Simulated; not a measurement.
**SiSn2 (model cell, started as cuprite): phonon inputs changed**

Which inputs matter for the phonons of SiSn2 (model cell, started as cuprite), and which break the run?

Main program and level: unnamed code; DFT PBEsol, scalar-relativistic, plane waves, PAW.

This is a report of a sequence of runs, with most program output left out.

The structure was built from a prototype and need not be the compound's stable phase.

### Step 1. Set-up

The structure is cubic, space group Pn-3m (No. 224). Conventional cell: a = 5.767 Å, b = 5.767 Å, c = 5.767 Å, α = 90.00°, β = 90.00°, γ = 90.00°. Si has 4 Sn at 2.50 Å nearest. Nearest to Sn lie 2 Si at 2.50 Å. Farther neighbours are not listed.

Coordinates:

```cif
data_structure
_symmetry_space_group_name_H-M 'P 1'
_symmetry_Int_Tables_number 1
_cell_length_a 5.7670
_cell_length_b 5.7670
_cell_length_c 5.7670
_cell_angle_alpha 90.000
_cell_angle_beta 90.000
_cell_angle_gamma 90.000
_cell_volume 191.80
loop_
_atom_site_label
_atom_site_type_symbol
_atom_site_fract_x
_atom_site_fract_y
_atom_site_fract_z
_atom_site_occupancy
Si1 Si 0.00000 0.00000 0.00000 1
Si2 Si 0.50000 0.50000 0.50000 1
Sn3 Sn 0.25000 0.25000 0.25000 1
Sn4 Sn 0.75000 0.75000 0.25000 1
Sn5 Sn 0.75000 0.25000 0.75000 1
Sn6 Sn 0.25000 0.75000 0.75000 1
```

### Step 2. Modes at Γ

The cell comes from relaxations at this level that are not shown. The zone centre comes first: it holds the modes that light can see, as far as symmetry allows. No field response is asked, since the mesh shows no gap.

File input.yaml:

```yaml
crystal:
  lattice:
    - [5.7670116997, 0.0, 0.0]
    - [0.0, 5.7670116997, 0.0]
    - [0.0, 0.0, 5.7670116997]
  atoms:
    - { symbol: Si, position: [0.0, 0.0, 0.0] }
    - { symbol: Si, position: [0.5, 0.5, 0.5] }
    - { symbol: Sn, position: [0.25, 0.25, 0.25] }
    - { symbol: Sn, position: [0.75, 0.75, 0.25] }
    - { symbol: Sn, position: [0.75, 0.25, 0.75] }
    - { symbol: Sn, position: [0.25, 0.75, 0.75] }
kpoints:
  mp_grid: { grid: [6, 6, 6] }
hamiltonian:
  xc: pbesol
scf:
  occupations: { method: methfessel_paxton, width: 0.2 }
output:
  eigenvalues: true
phonons:
  method: dfpt
```

Command:

```
> dft run input.yaml --threads 8 --pin off --max-ram 14336MiB --backend cpu --events-out ev --progress --plain --runs-dir out
```

Wall time 25 s (8 threads of Arm Neoverse V2, shared host); peak memory 2.2 GiB; 3.1 min of CPU time.

Numbers from this step:

```yaml
volume_per_atom: 31.97 Å³
gap_on_the_k_mesh: 0 eV
sum_rule_residual_before_enforcement: 8.67e-6 eV/Å²
point_group: m-3m
highest_optical_mode_at_the_zone_centre_no_lo_to_term: 354.9 cm⁻¹
lowest_optical_zone_centre_mode: -88.44 cm⁻¹
```

Patterns of degenerate modes are one choice out of their space. Modes at Γ, with each element's share of the kinetic energy (negative means imaginary):

```tsv
mode	frequency (cm⁻¹)	symmetry	Si %	Sn %
1	-88.4	T2u	0	100
2	-88.4	T2u	0	100
3	-88.4	T2u	0	100
4	-87.1	T1u	22	78
5	-87.1	T1u	22	78
6	-87.1	T1u	22	78
7	-83.2	Eu	0	100
8	-83.2	Eu	0	100
9	0.0	acoustic	11	89
10	0.0	acoustic	11	89
11	0.0	acoustic	11	89
12	193.2	A2u	0	100
13	269.2	T2g	100	0
14	269.2	T2g	100	0
15	269.2	T2g	100	0
16	354.9	T1u	68	32
17	354.9	T1u	68	32
18	354.9	T1u	68	32
```

Displacements in mode 3 (-88.4 cm⁻¹), the largest set to 1:
```
Si1  0.00  0.00  0.00
Si2  0.00  0.00  0.00
Sn3 -0.97 -0.03  1.00
Sn4 -0.65 -0.35 -1.00
Sn5  0.65  0.03 -0.63
Sn6  0.97  0.35  0.63
```

Displacements in mode 5 (-87.1 cm⁻¹), the largest set to 1:
```
Si1  0.35 -1.00 -0.28
Si2  0.35 -1.00 -0.28
Sn3 -0.62  0.15 -0.26
Sn4 -0.37  0.40  0.33
Sn5  0.29  0.09  0.64
Sn6  0.54 -0.17 -0.58
```

Before it was imposed, the acoustic sum rule was missed by 8.7e-6 eV/Å². Small misses are needed for a sound result but don't prove that mesh and cutoff are converged. The lowest optical mode is imaginary, 88.4i cm⁻¹, so the energy falls along it.

### Step 3. Response at finite wavevector

Stability and thermal properties need the whole zone. Linear response on a 2×2×2 q mesh gives force constants as far as a supercell of that size would.

input.yaml: that of step 2 with these lines changed.

```diff
@@ -22 +22,8 @@
   method: dfpt
+  qmesh: [2, 2, 2]
+  temperatures: { t_max: 1000, t_step: 50 }
+  qpath:
+    path:
+      - [[0.0, 0.0, 0.0], [0.0, 0.5, 0.0], [0.5, 0.5, 0.0], [0.0, 0.0, 0.0], [0.5, 0.5, 0.5], [0.0, 0.5, 0.0]]
+      - [[0.5, 0.5, 0.5], [0.5, 0.5, 0.0]]
+    npoints: 10
```

The job ended after 1.9 min (8 threads; peak memory 2.5 GiB; 14 min of CPU time).

Numbers from this step:

```yaml
sum_rule_residual_before_enforcement: 1.85e-5 eV/Å²
lowest_frequency_on_the_path: -107.7 cm⁻¹
highest_frequency_on_the_path_or_at_a_solved_wavevector: 363.1 cm⁻¹
lowest_mode_on_the_q_mesh_acoustic_modes_at_gamma_apart: -107.7 cm⁻¹
```

Frequencies (cm⁻¹) solved at each irreducible wavevector; negative means imaginary. Frequencies by wavevector, by row:

```tsv
q in reciprocal lattice units	star	mode 1	mode 2	mode 3	mode 4	mode 16	mode 17	mode 18
0 0 0	1	-88.4	-88.4	-88.4	-87.1	354.9	354.9	354.9
0 0 -0.5	3	-85.8	-85.8	-77.6	-77.6	324.8	362.8	362.8
0 -0.5 -0.5	3	-91.9	-91.9	-83	-83	320.5	359.7	359.7
-0.5 -0.5 -0.5	1	-107.7	-107.7	-107.7	-65.7	353	353	353
```

Symmetry leaves 4 wavevectors to solve. The lowest mode among them, the acoustic zeros apart, lies at q = (-0.5, -0.5, -0.5) and is imaginary, 107.7i cm⁻¹, so the energy falls along it.

### Step 4. Test: a smaller cell

The change under test: a smaller cell. A smaller cell should stiffen most modes. Against the base run the input also has a cap on SCF iterations.

input.yaml: that of step 3 with these lines changed.

```diff
@@ -2,5 +2,5 @@
   lattice:
-    - [5.7670116997, 0.0, 0.0]
-    - [0.0, 5.7670116997, 0.0]
-    - [0.0, 0.0, 5.7670116997]
+    - [5.4786611147, 0.0, 0.0]
+    - [0.0, 5.4786611147, 0.0]
+    - [0.0, 0.0, 5.4786611147]
   atoms:
@@ -18,2 +18,3 @@
   occupations: { method: methfessel_paxton, width: 0.2 }
+  max_iter: 50
 output:
```

Run time: 1.7 min. Hardware: 8 threads; peak memory 2.2 GiB; 13 min of CPU time.

The run finished. A setting was moved off its sound value on purpose, so it serves as a test and not as the result.

The fault put into the input: a cell 5 % too short on each side.

### Step 5. Test: cold smearing 0.2 eV

The change under test: cold smearing 0.2 eV. Smearing changes how the states near the Fermi level or the gap screen a displacement.

input.yaml: that of step 4 with these lines changed.

```diff
@@ -2,5 +2,5 @@
   lattice:
-    - [5.4786611147, 0.0, 0.0]
-    - [0.0, 5.4786611147, 0.0]
-    - [0.0, 0.0, 5.4786611147]
+    - [5.7670116997, 0.0, 0.0]
+    - [0.0, 5.7670116997, 0.0]
+    - [0.0, 0.0, 5.7670116997]
   atoms:
@@ -17,4 +17,3 @@
 scf:
-  occupations: { method: methfessel_paxton, width: 0.2 }
-  max_iter: 50
+  occupations: { method: cold, width: 0.2 }
 output:
```

The job ended after 1.9 min (8 threads; peak memory 2.5 GiB; 14 min of CPU time).

This step gave:

```yaml
sum_rule_residual_before_enforcement: 1.31e-5 eV/Å²
lowest_frequency_on_the_path: -106.9 cm⁻¹
highest_frequency_on_the_path_or_at_a_solved_wavevector: 364.1 cm⁻¹
highest_optical_mode_at_the_zone_centre_no_lo_to_term: 355.4 cm⁻¹
lowest_optical_zone_centre_mode: -88.79 cm⁻¹
lowest_mode_on_the_q_mesh_acoustic_modes_at_gamma_apart: -106.9 cm⁻¹
```

Frequencies (cm⁻¹) solved at each irreducible wavevector; negative means imaginary. Frequencies by wavevector, by row:

```tsv
q in reciprocal lattice units	star	mode 1	mode 2	mode 3	mode 4	mode 16	mode 17	mode 18
0 0 0	1	-88.8	-88.8	-88.8	-86.1	355.4	355.4	355.4
0 0 -0.5	3	-85.7	-85.7	-77.2	-77.2	325.5	363.9	363.9
0 -0.5 -0.5	3	-90.8	-90.8	-84	-84	321.1	359.9	359.9
-0.5 -0.5 -0.5	1	-106.9	-106.9	-106.9	-65.6	353	353	353
```

Patterns of degenerate modes are one choice out of their space. The modes at Γ (shares of kinetic energy by element, %) (negative means imaginary):

```tsv
mode	frequency (cm⁻¹)	symmetry	Si %	Sn %
1	-88.8	T2u	0	100
2	-88.8	T2u	0	100
3	-88.8	T2u	0	100
4	-86.1	T1u	22	78
5	-86.1	T1u	22	78
6	-86.1	T1u	22	78
7	-79.8	Eu	0	100
8	-79.8	Eu	0	100
9	0.0	acoustic	11	89
10	0.0	acoustic	11	89
11	0.0	acoustic	11	89
12	193.2	A2u	0	100
13	271.7	T2g	100	0
14	271.7	T2g	100	0
15	271.7	T2g	100	0
16	355.4	T1u	68	32
17	355.4	T1u	68	32
18	355.4	T1u	68	32
```

With cold smearing 0.2 eV the modes on the same q mesh, paired by rank, move by up to 3.3 cm⁻¹.

### Step 6. Outcome

- highest optical mode at the zone centre (no LO-TO term), base: 355 cm⁻¹
- lowest optical zone-centre mode, base: -88.4 cm⁻¹
- highest optical mode at the zone centre (no LO-TO term), cold smearing 0.2 eV: 355 cm⁻¹
- lowest optical zone-centre mode, cold smearing 0.2 eV: -88.8 cm⁻¹

**Reading.** Of the tests that ran, the largest move (103.1 cm⁻¹) comes with a smaller cell. With a smaller cell the modes on the same q mesh, paired by rank, move by up to 103.1 cm⁻¹, and the result is not to be trusted. With cold smearing 0.2 eV the modes on the same q mesh, paired by rank, move by up to 3.3 cm⁻¹. The base run itself has imaginary modes: it ran to its end, but the structure is not a minimum. With no gap, or one that is small against the smearing, the frequencies hang on the k mesh and the smearing, most of all near Kohn anomalies. Spin-orbit coupling is left out, which can matter for the heavy elements here. The starting cell was built on a prototype and not taken from a measurement, so the phase need not exist. These are harmonic frequencies at zero temperature: anharmonic shifts, linewidths and thermal expansion are left out.

[Logs are printed without paths, hosts, clocks, repeated set-up lines and the standing remarks that a program may print on its own settings, such as how far it seeks lower states.]

[Hosts, paths, dates, database ids (printed as entryN), source tags and the programs' standing remarks are cut or masked in the printed files.]
